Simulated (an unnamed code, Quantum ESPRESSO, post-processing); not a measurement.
Records of electronic-structure calculations.

```xyz
21
Lattice="2.934 0.000 0.000 1.467 2.541 0.000 0.000 0.000 50.316" Properties=species:S:1:pos:R:3 pbc="T T T" subject="Ag(111) with three reversed steps (a thin twin lamella): ballistic transmission" method="plane-wave DFT, LDA, GBRV ultrasoft pseudopotentials (and 3 further levels or steps)" program="Quantum ESPRESSO 7.5, the unnamed code and post-processing" settings_of_one_run="cutoff 40 Ry, smearing, Marzari-Vanderbilt smearing, smearing width 0.01 Ry, SCF threshold 1.00e-7 Ry, gbrv-lda-1.5 potentials, 9×9×1 k-mesh, mpi ranks 8, pools 4, omp threads 1" notes="The mean rests on 14 distinct points, the heaviest weighing 0.12, and the mesh was not tested, so even the second digit is unsure. The geometry is as built, not relaxed, and the leads are short." conductance_from_t_at_the_fermi_level_a_cell="0.865 G₀" conductance_per_area="899 S/μm²" lead_channels_per_spin="0.87" the_same_conductance_by_dft="0.867 G₀"
Ag    0.000    0.000    0.000
Ag    1.467    0.847    2.396
Ag    2.934    1.694    4.792
Ag    0.000    0.000    7.188
Ag    1.467    0.847    9.584
Ag    2.934    1.694   11.980
Ag    0.000    0.000   14.376
Ag    1.467    0.847   16.772
Ag    2.934    1.694   19.168
Ag    1.467    0.847   21.564
Ag    0.000    0.000   23.960
Ag    2.934    1.694   26.356
Ag    0.000    0.000   28.752
Ag    1.467    0.847   31.148
Ag    2.934    1.694   33.544
Ag    0.000    0.000   35.940
Ag    1.467    0.847   38.336
Ag    2.934    1.694   40.732
Ag    0.000    0.000   43.128
Ag    1.467    0.847   45.524
Ag    2.934    1.694   47.920
```

Measured cost of this study's runs, whether or not they are used above (LDA, Ag, 21 atoms), on shared hosts:

| program | run | k-mesh | cutoff | hardware | wall time |
| --- | --- | --- | --- | --- | --- |
| unnamed code | SCF and transmission | 9×9×1 | 420 eV | 8 threads of Arm Neoverse N1 | 29 s |

Each time is that of one step. Some steps read the files of earlier runs, which need not all be listed here.

[Logs are printed without paths, hosts, clocks, repeated set-up lines and the standing remarks that a program may print on its own settings, such as how far it seeks lower states.]

[Hosts, paths, dates, database ids (printed as entryN), source tags and the programs' standing remarks are cut or masked in the printed files.]

[Maps of the electrostatic potential energy from the unnamed code leave out the sawtooth potential of an applied field or a dipole correction, so their vacuum need not be flat; planar profiles and work functions include it.]
